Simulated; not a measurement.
# OsClF (1T monolayer (Janus)): G0W0 under other settings

A base run on OsClF (1T monolayer (Janus)), then changed inputs.

Method: G0W0 on PBEsol, plane waves, PAW.

Most raw output is cut from this account.

In doubt: GW ran without a cut-off Coulomb interaction for the vacuum (step 4), so the values of those runs are not to be relied on.

### Step 1. Set-up

The cell holds 3 atoms: 1 Os, 1 F and 1 Cl. Its edges and angles: a = 3.437 Å, b = 3.437 Å, c = 27.400 Å, α = 90.0°, β = 90.0°, γ = 120.0°. Vacuum lies along c.

The structure was relaxed with PBEsol. The runs that relaxed it are not among those shown. Spin-orbit coupling is left out unless a step names it. The default PAW set here is soft_2. Its files were made with PBE. The Coulomb interaction is cut off across the vacuum.

### Step 2. The base run: 3×3×1 mesh, 173 empty bands, screening to 42 eV

Now the one-shot GW correction: screening in the RPA, then the self-energy of the levels asked for.

The input, input.yaml:

```yaml
crystal:
  lattice:
    - [3.436665523, 0.0, 0.0]
    - [-1.7183327615, 2.9762396473, 0.0]
    - [0.0, 0.0, 27.4]
  atoms:
    - { symbol: Os, position: [0.0, 0.0, 0.4997844686] }
    - { symbol: F, position: [0.3333333333, 0.6666666667, 0.5383268883] }
    - { symbol: Cl, position: [0.6666666667, 0.3333333333, 0.4616731117] }
  periodic: [true, true, false]
kpoints:
  mp_grid: { grid: [3, 3, 1] }
hamiltonian:
  xc: pbesol
scf:
  occupations: { method: fixed }
gw:
  n_empty_bands: 173
  ecut_chi: 42.0
  qp_bands: [v2, c2]
  qp_kpoints: band_edges
  screening: { model: contour_deformation }
```

Command:

```console
$ dft run input.yaml --threads 8 --pin off --max-ram 13824MiB --backend cpu --events-out ev --progress --plain --runs-dir out
```

Wall time 11 s (8 threads of Arm Neoverse N1, shared host); peak memory 1.1 GiB; 66 s of CPU time.

This step gave:

| Property | Result |
| --- | --- |
| bands summed | 188 |
| plane waves in the screening matrix | 167 |
| q-points in the mesh | 9 |
| G0W0 gap on the mesh | 2.976 eV |
| k of the valence top | 0, 0, 0 |
| k of the conduction bottom | 0, 0.3333, 0 |
| starting gap on the mesh | 1.616 eV |
| Z at the valence top | 0.6988 |
| Z at the conduction bottom | 0.7184 |
| least direct G0W0 gap on the computed points | 3.222 eV |

The gap on the mesh goes from 1.62 eV to 2.98 eV, a correction of +1.36 eV. Between the two edge states, bare exchange in place of the xc potential would open the gap by 7.73 eV, and correlation takes back 6.37 eV.

### Step 3. Variant: taller cell

The cell differs from the one that the last finished run ended in (c 27.400 → 39.400 Å).

The input, input.yaml:

```yaml
crystal:
  lattice:
    - [3.436665523, 0.0, 0.0]
    - [-1.7183327615, 2.9762396473, 0.0]
    - [0.0, 0.0, 39.4]
  atoms:
    - { symbol: Os, position: [0.0, 0.0, 0.4998501127] }
    - { symbol: F, position: [0.3333333333, 0.6666666667, 0.5266537243] }
    - { symbol: Cl, position: [0.6666666667, 0.3333333333, 0.4733462757] }
  periodic: [true, true, false]
kpoints:
  mp_grid: { grid: [3, 3, 1] }
hamiltonian:
  xc: pbesol
scf:
  occupations: { method: fixed }
gw:
  n_empty_bands: 249
  ecut_chi: 42.0
  qp_bands: [v2, c2]
  qp_kpoints: band_edges
  screening: { model: contour_deformation }
```

The job ended after 25 s (8 threads; peak memory 1.9 GiB).

The G0W0 gap on the mesh is 2.977 eV.

Against the base:

| setting | base | variant |
| --- | --- | --- |
| empty bands | 173 | 249 |
| cell height (Å) | 27.4 | 39.4 |

| quantity | variant | base |
| --- | --- | --- |
| starting gap on the mesh | 1.616 | 1.616 |
| G0W0 gap on the mesh | 2.977 | 2.976 |
| least direct G0W0 gap on the computed points | 3.223 | 3.222 |
| Z at the valence top | 0.699 | 0.699 |
| Z at the conduction bottom | 0.718 | 0.718 |

### Step 4. Variant: repeated sheets, Coulomb interaction not cut

The cell differs from the one that the last finished run ended in (c 39.400 → 18.100 Å).

The input, input.yaml:

```yaml
crystal:
  lattice:
    - [3.436665523, 0.0, 0.0]
    - [-1.7183327615, 2.9762396473, 0.0]
    - [0.0, 0.0, 18.1]
  atoms:
    - { symbol: Os, position: [0.0, 0.0, 0.499673726] }
    - { symbol: F, position: [0.3333333333, 0.6666666667, 0.5580197093] }
    - { symbol: Cl, position: [0.6666666667, 0.3333333333, 0.4419802907] }
  periodic: [true, true, true]
kpoints:
  mp_grid: { grid: [3, 3, 1] }
hamiltonian:
  xc: pbesol
scf:
  occupations: { method: fixed }
gw:
  n_empty_bands: 114
  ecut_chi: 42.0
  qp_bands: [v2, c2]
  qp_kpoints: band_edges
  screening: { model: contour_deformation }
```

It took 5 s on 8 threads; peak memory 0.63 GiB.

Against the base:

| setting | base | variant |
| --- | --- | --- |
| empty bands | 173 | 114 |
| cell height (Å) | 27.4 | 18.1 |
| Coulomb cut-off | across the vacuum | none |

| quantity | variant | base |
| --- | --- | --- |
| starting gap on the mesh | 1.617 | 1.616 |
| G0W0 gap on the mesh | 2.940 | 2.976 |
| least direct G0W0 gap on the computed points | 3.146 | 3.222 |
| Z at the valence top | 0.697 | 0.699 |
| Z at the conduction bottom | 0.716 | 0.718 |

### Step 5. Results

```yaml
base: 2.98 eV, 11 s
taller_cell: 2.98 eV, 25 s
repeated_sheets_coulomb_interaction_not_cut: 2.94 eV, 5 s
```

**Reading.** Taller cell: the gap moves by +0.001 eV and the time by a factor of 2.3. The variant differs from the base in empty bands and cell height together, so the change can't be laid to one of them. Repeated sheets, Coulomb interaction not cut: the gap moves by −0.04 eV and the time by a factor of 0.45; such settings are too crude to quote. The variant differs from the base in empty bands, cell height and Coulomb cut-off together, so the change can't be laid to one of them. All runs here use a coarse mesh and modest cutoffs; they test settings and are not final values. Mesh or cutoff lie under what a gap needs, so these runs test behaviour and cost; their gaps are not to be quoted. The mesh in the plane is coarse for a sheet; gap and any exciton binding can still move on denser ones. The runs have no spin polarisation. For a closed low-spin shell that is the natural state; where a d or f shell is open it is a constraint, and the gap is then not the crystal's own. With d states at the gap, one-shot GW leans hard on its start. The many-body steps are scalar-relativistic: spin-orbit coupling is not in them.

[Paths, hosts, dates, memory and timing lines, banners, echoed tables and standing remarks are left out of the program output.]

[Logs are printed without paths, hosts, clocks, repeated set-up lines and the standing remarks that a program may print on its own settings, such as how far it seeks lower states.]

[Runs of the session that timed out or met a known fault of the program may be left out.]

[Cells called generated may have been cut or substituted from an entry of the Crystallography Open Database or the Materials Project.]

[Hosts, paths, dates, database ids (printed as entryN), source tags and the programs' standing remarks are cut or masked in the printed files.]
